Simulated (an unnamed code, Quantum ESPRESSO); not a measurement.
# Mode couplings of Ir (Fm-3m) in a second program, part 3 of 4

Each step names its level of theory.

So far, highest frequency, solved or plainly interpolated (cm⁻¹): step 4 (phonons and couplings with ph.x: Fermi–Dirac smearing of …) 186. The relaxed cell has a = 3.871 Å (conventional setting).

### Step 5. Matrix elements on the k mesh: PseudoDojo files, cutoff 925.187 eV, Fermi–Dirac smearing of 0.1 eV

The exported deformation potentials allow the same Gaussian double-delta sums that other programs print.

This step: DFT PBE, scalar-relativistic, plane waves, PseudoDojo norm-conserving pseudopotentials (unnamed code).

Input file input.yaml:

```yaml
crystal:
  lattice:
    - [0.0, 1.9357158691, 1.9357158691]
    - [1.9357158691, 0.0, 1.9357158691]
    - [1.9357158691, 1.9357158691, 0.0]
  atoms:
    - { symbol: Ir, position: [0.0, 0.0, 0.0] }
kpoints:
  mp_grid: { grid: [10, 10, 10] }
hamiltonian:
  xc: pbe
  pseudopotentials: { kind: nc, accuracy: standard }
scf:
  occupations: { method: fermi_dirac, width: 0.1 }
  n_extra_bands: 10
output:
  eigenvalues: true
basis:
  ecutwfc: 925.187
phonons:
  method: dfpt
  qmesh: [2, 2, 2]
  temperatures: { t_max: 1000, t_step: 50 }
  qpath:
    path:
      - [[0.0, 0.0, 0.0], [0.5, 0.0, 0.5], [0.625, 0.25, 0.625]]
      - [[0.375, 0.375, 0.75], [0.0, 0.0, 0.0], [0.5, 0.5, 0.5], [0.5, 0.25, 0.75], [0.5, 0.0, 0.5]]
    npoints: 10
  electron_phonon_deformation_potentials: { window_half_width: 2.5 }
```

On the command line:

```sh
> dft run input.yaml --threads 4 --pin off --max-ram 8192MiB --backend cpu --events-out ev --progress --plain --runs-dir out
```

Numbers of over 12 decimals in the logs are rounded to 6 here.

What it wrote:

```text
Warning: basis.ecutwfc = 925.187 eV is below the records' recommended 925.187132 eV, and the density's cutoff is lower with it unless basis.ecutrho_ratio is high enough to keep the records' density cutoff: compare with a run at a higher cutoff
[...]
Crystal: 1 atoms, lattice volume = 14.506 Å³
Basis set: ecut = 925.187 eV, 941 PW (Γ), exchange–correlation on 60×60×60 points (8 copies of the dense FFT grid, shifted against one another)
Bands: 19, of which v1, the nominal top of the filled ones, is band 9 counted from 1 (8 counted from 0)
Symmetry: 48 space group operations
k-points: 47 of 1000
[...]
SCF iter   1: F=—  HF=-3133.738577 eV  |F-HF|=—  |Δ(HF+E_count)|=         —  Δρ=5.03e-2  dr2=2.33e-1  ethr=3.10e-3  ⟨swp⟩=5.7  Hψ=5215  notcnv=0  defer=56
[...]
SCF iter   8: F=-3133.672237 eV  HF=-3133.672237 eV  |F-HF|=0.00e0  |Δ(HF+E_count)|=  3.77e-11  Δρ=1.42e-7  dr2=7.11e-13  ethr=1.00e-12  ⟨swp⟩=12.7  Hψ=5227  notcnv=0
SCF 1 converged in 8 iterations: F = -3133.672237 eV  dr2 = 7.11e-13
NSCF: frozen V_eff on 47 k-points
[...]
DFPT response loops at q = (0, 0, 0) (fractional): preconditioner auto → Kerker (q_TF=auto, 2.801 Å⁻¹) (partly filled bands, converged f_vac=0.000); β = 1.00, the filter's whole step (`scf.mixing.beta` (0.50) is not read by the response loops under this deck's `scf.mixing.preconditioner`; to damp them name `kerker` or `kerker_dos`, under which they read `scf.mixing.beta`, and type it under 1.00, their step now; both keys bind the ground state too); Anderson in place of MSR1; while a model of the screening serves, it and β = 1 on shorter waves in the place of filter and β
[...]
SCF converged after 8 iterations
Free energy (F): -3133.672237 eV
[...]
Internal energy: -3133.638692 eV  (E = F + TS)
E sigma→0 (E₀):  -3133.655464 eV
Entropy (-TS):   -0.033544 eV (-33.544 meV/atom)
Fermi energy:    25.159938 eV
[...]
--- Band table (eV; the first three rows and the last of 47) ---
  k-point 0: bands = [... 5 lower, 21.3671, 21.3671, 21.3671, 23.9592, 23.9592, 38.7830, 44.1619, 44.1619, ... 6 higher]
  k-point 1: bands = [... 5 lower, 21.1533, 21.5409, 21.5409, 23.8559, 23.8559, 39.4986, 42.4758, 44.8709, ... 6 higher]
  k-point 2: bands = [... 5 lower, 20.8188, 21.8070, 21.8070, 23.8710, 23.8710, 39.7811, 41.0598, 46.8101, ... 6 higher]
  k-point 46: bands = [... 5 lower, 19.5657, 21.3936, 23.6900, 26.5288, 32.6769, 33.1073, 34.9764, 38.0799, ... 6 higher]
--- Phonons (Γ-DFPT): 1 representative perturbation + reference (Σ response iterations 2) ---
  ASR residual: 1.917e-3 → 0.000e0 eV/Å²; symmetrization residual: 4.337e-19 eV/Å²
  ASR residual per site (eV/Å²): 1.92e-3
  Γ frequencies (cm⁻¹): 0.00 0.00 0.00
--- Phonons (arbitrary-q DFPT): 3 irreducible q on the 2×2×2 mesh ---
  q = [0.0000, 0.0000, 0.0000] (star 1, of the zone-centre solve; hermiticity 5.27e-26, symmetrization 5.66e-16): 0.00 0.00 0.00
  q = [0.0000, 0.0000, -0.5000] (star 4, 1 solved perturbation in 226 linear systems a pass and spin channel, the states on 116 of 1000 k-point pairs; hermiticity 4.75e-14, symmetrization 9.52e-14): 109.01 109.01 192.95
  q = [0.0000, -0.5000, -0.5000] (star 3, 2 solved perturbations in 204 linear systems a pass and spin channel, the states on 102 of 1000 k-point pairs; hermiticity 6.24e-14, symmetrization 1.50e-13): 140.13 140.13 182.78
  sum rule: each row above includes the acoustic sum rule's correction from the zone centre's row sums; it moved no ω² by more than (1.65 cm⁻¹)²
  mesh force constants: q→R imaginary residual 0.00e0; ASR residual 1.917e-3 → 0.000e0 eV/Å²; symmetrization residual 1.599e-14 eV/Å²
  interpolated dispersion: 62 rows × 3 modes
  density of states and harmonic sums: on the 28×28×28 q-mesh, interpolated from the force constants of a 2×2×2 supercell (no non-analytic term)
  largest difference from the sums on the solved wave vectors: F 7.17e-2 eV, S 1.04e-4 and C_V 3.23e-5 eV/K
  zero-point energy: 0.025079 eV/cell   skipped modes (ω ≤ 0): 3   left out of the sums: 4.56e-5 of the cell's modes: C_V's classical limit lies that fraction below 3 k_B per atom; for a crystal, a wire or a layer, F and S can be off by more, and a phonons.interpolated_qmesh denser along its periods is the remedy for the sampling
Electron–phonon deformation potentials of 2 wavevectors written to <dir>
```

It took 11 s on 4 threads of Arm Neoverse V1, shared host; peak memory 1 GiB.

The column dr2 measures how far the density is from self-consistency, as an energy; F and HF (Harris–Foulkes) agree once it is small.

This step gave:

```yaml
zero_point_energy: 0.02508 eV/cell
share_of_imaginary_modes_in_the_plain_interpolation_between_solved_wavevectors: 0
highest_frequency_solved_or_plainly_interpolated: 192.9 cm⁻¹
debye_temperature_second_moment: 258 K
```

Allen's double-delta sum on the run's k mesh, delta = exp(-(x/sigma)^2)/(sigma sqrt(pi)); at the zone centre the sum is no linewidth. Double-delta sums:

```tsv
q1	q2	q3	star	mode	omega (meV)	lambda_q, sigma 0.05 eV	lambda_q, sigma 0.1 eV	lambda_q, sigma 0.2 eV	lambda_q, sigma 0.3 eV	lambda_q, sigma 0.4 eV	half width at sigma 0.2 (meV)	<D²> at sigma 0.2 ((eV/Å)²)	nesting at sigma 0.2 (1/eV²)
0	0	-0.5	4	1	13.52	5.93e-9	0.006122	0.07146	0.107	0.1288	0.02155	2.777	0.1136
0	0	-0.5	4	2	13.52	5.93e-9	0.006122	0.07146	0.107	0.1288	0.02155	2.777	0.1136
0	0	-0.5	4	3	23.92	2.63e-9	0.002747	0.03267	0.04453	0.05112	0.03088	3.978	0.1136
0	-0.5	-0.5	3	1	17.37	0.001978	0.1557	0.2086	0.2049	0.191	0.104	3.656	0.4162
0	-0.5	-0.5	3	2	17.37	0.001978	0.1557	0.2086	0.2049	0.191	0.104	3.656	0.4162
0	-0.5	-0.5	3	3	22.66	1.357	0.472	0.2384	0.1808	0.1504	0.2022	7.109	0.4162
```

Mean over the q mesh without its centre; few wavevectors enter, so none of the widths can be taken as converged. Coupling constant λ, lambda against Gaussian width:

```tsv
Gaussian width (eV)	coupling constant λ, lambda
0.050	0.583
0.100	0.344
0.200	0.381
0.300	0.401
0.400	0.405
```

Among the solved wavevectors the lowest mode, translations apart, is 109 cm⁻¹, so these are real on this k mesh.

### Step 6. Second program, ground state

ph.x needs a tightly converged ground state on the same k mesh; the cell is that of the step before.

This step: DFT PBE, scalar-relativistic, plane waves, PseudoDojo norm-conserving pseudopotentials (Quantum ESPRESSO 7.5).

Input file pw.in:

```
&control
   calculation = 'scf'
   prefix = 'x'
   outdir = './tmp'
   pseudo_dir = './pseudo'
   tprnfor = .true.
   tstress = .true.
/
&system
   ibrav = 0
   nat = 1
   ntyp = 1
   ecutwfc = 68.0
   ecutrho = 272.0
   occupations = 'smearing'
   smearing = 'fd'
   degauss = 0.00734986
   nbnd = 16
/
&electrons
   conv_thr = 1.0d-11
   mixing_beta = 0.5
/
ATOMIC_SPECIES
 Ir    192.2170  Ir.upf
CELL_PARAMETERS angstrom
     0.000000000    1.935715869    1.935715869
     1.935715869    0.000000000    1.935715869
     1.935715869    1.935715869    0.000000000
ATOMIC_POSITIONS crystal
 Ir     0.000000000   0.000000000   0.000000000
K_POINTS automatic
 10 10 10 0 0 0
```

On the command line:

```sh
> OMP_NUM_THREADS=1 mpirun -n 4 pw.x -nk 4 -in pw.in > pw.x.log
```

What it wrote:

```text
[banner, memory and clock lines left out]
Program PWSCF v.7.5

     Message from routine setup:
     using ibrav=0 with symmetry is DISCOURAGED, use correct ibrav instead

     G-vector sticks info

     bravais-lattice index     =            0
     lattice parameter (alat)  =       5.1732  a.u.
     unit-cell volume          =      97.8930 (a.u.)^3
     number of atoms/cell      =            1
     number of atomic types    =            1
     number of electrons       =        17.00
     number of Kohn-Sham states=           16
     kinetic-energy cutoff     =      68.0000  Ry
     charge density cutoff     =     272.0000  Ry
     scf convergence threshold =      1.0E-11
     mixing beta               =       0.5000
     number of iterations used =            8  plain     mixing
     Exchange-correlation= PBE
                           (   1   4   3   4   0   0   0)

     celldm(1)=   5.173155  celldm(2)=   0.000000  celldm(3)=   0.000000
     celldm(4)=   0.000000  celldm(5)=   0.000000  celldm(6)=   0.000000

     crystal axes: (cart. coord. in units of alat)
               a(1) = (   0.000000   0.707107   0.707107 )
               a(2) = (   0.707107   0.000000   0.707107 )
               a(3) = (   0.707107   0.707107   0.000000 )

     reciprocal axes: (cart. coord. in units 2 pi/alat)
               b(1) = ( -0.707107  0.707107  0.707107 )
               b(2) = (  0.707107 -0.707107  0.707107 )
               b(3) = (  0.707107  0.707107 -0.707107 )

     PseudoPot. # 1 for Ir read from file:
     ./pseudo/Ir.upf
     Pseudo is Norm-conserving + core correction, Zval = 17.0
     Using radial grid of 1310 points,  8 beta functions with:
                l(1) =   0
                l(2) =   0
                l(3) =   1
                l(4) =   1
                l(5) =   2
                l(6) =   2
                l(7) =   3
                l(8) =   3

     atomic species   valence    mass     pseudopotential
     Ir               17.00   192.21700     Ir( 1.00)

     48 Sym. Ops., with inversion, found

   Cartesian axes

     site n.     atom                  positions (alat units)
         1        Ir     tau(   1) = (   0.0000000   0.0000000   0.0000000  )

     number of k points=    47  Fermi-Dirac smearing, width (Ry)=  0.0073
                       cart. coord. in units 2pi/alat
        k(    1) = (   0.0000000   0.0000000   0.0000000), wk =   0.0020000
        k(    2) = (   0.0707107   0.0707107  -0.0707107), wk =   0.0160000
        k(    3) = (   0.1414214   0.1414214  -0.1414214), wk =   0.0160000
        k(    4) = (   0.2121320   0.2121320  -0.2121320), wk =   0.0160000
        k(    5) = (   0.2828427   0.2828427  -0.2828427), wk =   0.0160000
        k(    6) = (  -0.3535534  -0.3535534   0.3535534), wk =   0.0080000
        k(    7) = (   0.1414214  -0.0000000   0.0000000), wk =   0.0120000
        k(    8) = (   0.2121320   0.0707107  -0.0707107), wk =   0.0480000
        k(    9) = (   0.2828427   0.1414214  -0.1414214), wk =   0.0480000
        k(   10) = (   0.3535534   0.2121320  -0.2121320), wk =   0.0480000
        k(   11) = (  -0.2828427  -0.4242641   0.4242641), wk =   0.0480000
        k(   12) = (  -0.2121320  -0.3535534   0.3535534), wk =   0.0480000
        k(   13) = (  -0.1414214  -0.2828427   0.2828427), wk =   0.0480000
        k(   14) = (  -0.0707107  -0.2121320   0.2121320), wk =   0.0480000
        k(   15) = (   0.0000000  -0.1414214   0.1414214), wk =   0.0240000
        k(   16) = (   0.2828427  -0.0000000   0.0000000), wk =   0.0120000
[...]
k(   40) = (   0.0000000  -0.2828427   0.4242641), wk =   0.0480000
        k(   41) = (  -0.1414214  -0.5656854   0.7071068), wk =   0.0480000
        k(   42) = (  -0.0707107  -0.4949747   0.6363961), wk =   0.0960000
        k(   43) = (   0.0000000  -0.4242641   0.5656854), wk =   0.0480000
        k(   44) = (  -0.7071068   0.1414214   0.0000000), wk =   0.0240000
        k(   45) = (  -0.1414214  -0.4242641   0.7071068), wk =   0.0480000
        k(   46) = (  -0.0707107  -0.3535534   0.6363961), wk =   0.0480000
        k(   47) = (  -0.7071068   0.2828427   0.0000000), wk =   0.0240000

     Dense  grid:     7391 G-vectors     FFT dimensions: (  27,  27,  27)

     Initial potential from superposition of free atoms

     starting charge      16.9998, renormalised to      17.0000
     Starting wfcs are   10 randomized atomic wfcs +    6 random wfcs

     Self-consistent Calculation

     iteration #  1     ecut=    68.00 Ry     beta= 0.50
     Davidson diagonalization with overlap
     ethr =  1.00E-02,  avg # of iterations =  5.2

     Threshold (ethr) on eigenvalues was too large:
     Diagonalizing with lowered threshold

     Davidson diagonalization with overlap
     ethr =  1.02E-04,  avg # of iterations =  3.1

     total energy              =    -230.31745134 Ry
     estimated scf accuracy    <       0.01719192 Ry

     iteration #  2     ecut=    68.00 Ry     beta= 0.50
     Davidson diagonalization with overlap
     ethr =  1.01E-04,  avg # of iterations =  1.9

     total energy              =    -230.32062685 Ry
     estimated scf accuracy    <       0.00064628 Ry

     iteration #  3     ecut=    68.00 Ry     beta= 0.50
     Davidson diagonalization with overlap
     ethr =  3.80E-06,  avg # of iterations =  2.8

     total energy              =    -230.32068443 Ry
     estimated scf accuracy    <       0.00015704 Ry

     iteration #  4     ecut=    68.00 Ry     beta= 0.50
     Davidson diagonalization with overlap
     ethr =  9.24E-07,  avg # of iterations =  1.3

     total energy              =    -230.32069002 Ry
     estimated scf accuracy    <       0.00000085 Ry

     iteration #  5     ecut=    68.00 Ry     beta= 0.50
     Davidson diagonalization with overlap
     ethr =  5.02E-09,  avg # of iterations =  3.4

     total energy              =    -230.32069062 Ry
     estimated scf accuracy    <       0.00000009 Ry

     iteration #  6     ecut=    68.00 Ry     beta= 0.50
     Davidson diagonalization with overlap
     ethr =  5.58E-10,  avg # of iterations =  1.8

     total energy              =    -230.32069063 Ry
     estimated scf accuracy    <          2.9E-09 Ry

     iteration #  7     ecut=    68.00 Ry     beta= 0.50
     Davidson diagonalization with overlap
     ethr =  1.68E-11,  avg # of iterations =  2.4

     total energy              =    -230.32069063 Ry
     estimated scf accuracy    <          3.7E-10 Ry

     iteration #  8     ecut=    68.00 Ry     beta= 0.50
     Davidson diagonalization with overlap
     ethr =  2.20E-12,  avg # of iterations =  1.8

     End of self-consistent calculation

          k = 0.0000 0.0000 0.0000 (   941 PWs)   bands (ev):

   -67.8450 -24.2682 -24.2682 -24.2682  14.2409  21.3671  21.3671  21.3671
    23.9592  23.9592  38.7829  44.1619  44.1619  44.1619  49.5949  58.2834

          k = 0.0707 0.0707-0.0707 (   923 PWs)   bands (ev):

   -67.8395 -24.3392 -24.2780 -24.2780  14.6687  21.1533  21.5409  21.5409
    23.8559  23.8559  39.4986  42.4758  44.8709  44.8709  51.5296  54.8150

          k = 0.1414 0.1414-0.1414 (   917 PWs)   bands (ev):

   -67.8250 -24.5223 -24.3036 -24.3036  15.7849  20.8188  21.8070  21.8070
    23.8710  23.8710  39.7811  41.0597  46.8101  46.8101  49.4788  52.0910

          k = 0.2121 0.2121-0.2121 (   926 PWs)   bands (ev):

   -67.8071 -24.7438 -24.3351 -24.3351  16.9009  21.2378  21.6810  21.6810
    24.5587  24.5587  37.0898  40.6363  47.8320  47.8320  49.0515  49.9684

          k = 0.2828 0.2828-0.2828 (   923 PWs)   bands (ev):

   -67.7926 -24.9194 -24.3604 -24.3604  17.2506  21.3945  21.3945  23.0175
    25.5198  25.5198  33.9663  39.0099  45.1166  45.1166  52.7904  52.7908

          k =-0.3536-0.3536 0.3536 (   912 PWs)   bands (ev):

   -67.7870 -24.9856 -24.3700 -24.3700  17.2598  21.2710  21.2710  24.3847
    25.9712  25.9712  32.1175  38.4383  44.0383  44.0383  54.3463  54.3463

          k = 0.1414-0.0000 0.0000 (   925 PWs)   bands (ev):

   -67.8377 -24.3371 -24.2941 -24.2941  14.8133  20.9466  21.6875  21.6875
    23.4777  24.1256  39.7628  43.0922  44.3914  44.3914  52.5982  54.5204

          k = 0.2121 0.0707-0.0707 (   925 PWs)   bands (ev):

   -67.8262 -24.4732 -24.3246 -24.3134  15.7212  20.5319  21.9693  22.0393
    23.2052  24.3054  41.0092  41.2393  45.0258  45.8038  50.5503  51.9056

          k = 0.2828 0.1414-0.1414 (   931 PWs)   bands (ev):

[...]
k = 0.3536 0.2121-0.2121 (   921 PWs)   bands (ev):

[...]
k =-0.2828-0.4243 0.4243 (   928 PWs)   bands (ev):

[...]
k =-0.2121-0.3536 0.3536 (   929 PWs)   bands (ev):

[...]
k =-0.1414-0.2828 0.2828 (   924 PWs)   bands (ev):

[...]
k =-0.0707-0.2121 0.2121 (   929 PWs)   bands (ev):

[...]
k = 0.0000-0.1414 0.1414 (   923 PWs)   bands (ev):

[...]
k = 0.2828-0.0000 0.0000 (   926 PWs)   bands (ev):

[...]
k = 0.3536 0.0707-0.0707 (   923 PWs)   bands (ev):

[...]
k = 0.4243 0.1414-0.1414 (   926 PWs)   bands (ev):

[...]
k =-0.2121-0.4950 0.4950 (   923 PWs)   bands (ev):

[...]
k =-0.1414-0.4243 0.4243 (   931 PWs)   bands (ev):

[...]
k =-0.0707-0.3536 0.3536 (   924 PWs)   bands (ev):

[...]
k = 0.0000-0.2828 0.2828 (   919 PWs)   bands (ev):

[...]
k = 0.4243 0.0000-0.0000 (   926 PWs)   bands (ev):

[...]
k = 0.4950 0.0707-0.0707 (   929 PWs)   bands (ev):

[...]
k =-0.1414-0.5657 0.5657 (   927 PWs)   bands (ev):

[...]
k =-0.0707-0.4950 0.4950 (   933 PWs)   bands (ev):

[...]
k =-0.0000-0.4243 0.4243 (   927 PWs)   bands (ev):

[...]
k = 0.5657-0.0000 0.0000 (   938 PWs)   bands (ev):

[...]
k =-0.0707-0.6364 0.6364 (   940 PWs)   bands (ev):

[...]
k = 0.0000-0.5657 0.5657 (   930 PWs)   bands (ev):

[...]
k =-0.7071 0.0000 0.0000 (   934 PWs)   bands (ev):

[...]
k = 0.2828 0.1414 0.0000 (   926 PWs)   bands (ev):

[...]
k = 0.3536 0.2121-0.0707 (   925 PWs)   bands (ev):

[...]
k =-0.2828-0.4243 0.5657 (   923 PWs)   bands (ev):

[...]
k =-0.2121-0.3536 0.4950 (   934 PWs)   bands (ev):

[...]
k = 0.4243 0.1414-0.0000 (   921 PWs)   bands (ev):

[...]
k =-0.2121-0.4950 0.6364 (   926 PWs)   bands (ev):

[...]
k =-0.1414-0.4243 0.5657 (   925 PWs)   bands (ev):

[...]
k =-0.0707-0.3536 0.4950 (   928 PWs)   bands (ev):

[...]
k = 0.0000-0.2828 0.4243 (   922 PWs)   bands (ev):

[...]
k =-0.1414-0.5657 0.7071 (   932 PWs)   bands (ev):

[...]
k =-0.0707-0.4950 0.6364 (   931 PWs)   bands (ev):

[...]
k = 0.0000-0.4243 0.5657 (   922 PWs)   bands (ev):

[...]
k =-0.7071 0.1414 0.0000 (   934 PWs)   bands (ev):

   -67.7678 -24.9076 -24.5754 -24.5376  17.9078  18.4219  23.8000  25.1862
    26.5259  29.7218  33.9417  36.1718  37.5943  47.6173  49.2685  52.3505

          k =-0.1414-0.4243 0.7071 (   918 PWs)   bands (ev):

   -67.7726 -24.8138 -24.6495 -24.4899  19.1917  19.6886  20.6708  23.8867
    25.6706  29.9712  34.9309  36.2840  39.7811  47.7809  48.6429  54.5058

          k =-0.0707-0.3536 0.6364 (   926 PWs)   bands (ev):

   -67.7696 -24.7811 -24.7082 -24.5108  19.2530  20.0182  20.6000  23.4481
    26.0959  31.8694  32.9938  36.1951  38.9318  47.6170  49.8768  54.5913

          k =-0.7071 0.2828 0.0000 (   928 PWs)   bands (ev):

   -67.7678 -24.8063 -24.6794 -24.5413  18.8552  19.5657  21.3936  23.6901
    26.5288  32.6769  33.1073  34.9764  38.0799  49.1355  50.4368  51.4616

     the Fermi energy is    25.1599 ev

!    total energy              =    -230.32069063 Ry
     estimated scf accuracy    <          6.6E-12 Ry
     smearing contrib. (-TS)   =      -0.00246550 Ry
     internal energy E=F+TS    =    -230.31822512 Ry

     The total energy is F=E-TS. E is the sum of the following terms:
     one-electron contribution =     -35.28360931 Ry
     hartree contribution      =      29.78919742 Ry
     xc contribution           =     -43.70913651 Ry
     ewald contribution        =    -181.11467672 Ry

     convergence has been achieved in   8 iterations

     Forces acting on atoms (cartesian axes, Ry/au):

     atom    1 type  1   force =     0.00000000    0.00000000    0.00000000

     Total force =     0.000000     Total SCF correction =     0.000000

     Computing stress (Cartesian axis) and pressure

          total   stress  (Ry/bohr**3)                   (kbar)     P=       -6.64
  -0.00004512  -0.00000000  -0.00000000           -6.64       -0.00       -0.00
  -0.00000000  -0.00004512   0.00000000           -0.00       -6.64        0.00
  -0.00000000   0.00000000  -0.00004512           -0.00        0.00       -6.64

     XML data file, charge density, pseudopotentials, collected wavefunctions
```

Numbers from this step:

```
pressure : -0.6640 GPa
```

With these potentials, mesh and smearing the cell is at -0.66 GPa.

(Part 3 of 4 ends here.)

[Logs are printed without paths, hosts, clocks, repeated set-up lines and the standing remarks that a program may print on its own settings, such as how far it seeks lower states.]

[Hosts, paths, dates, database ids (printed as entryN), source tags and the programs' standing remarks are cut or masked in the printed files.]
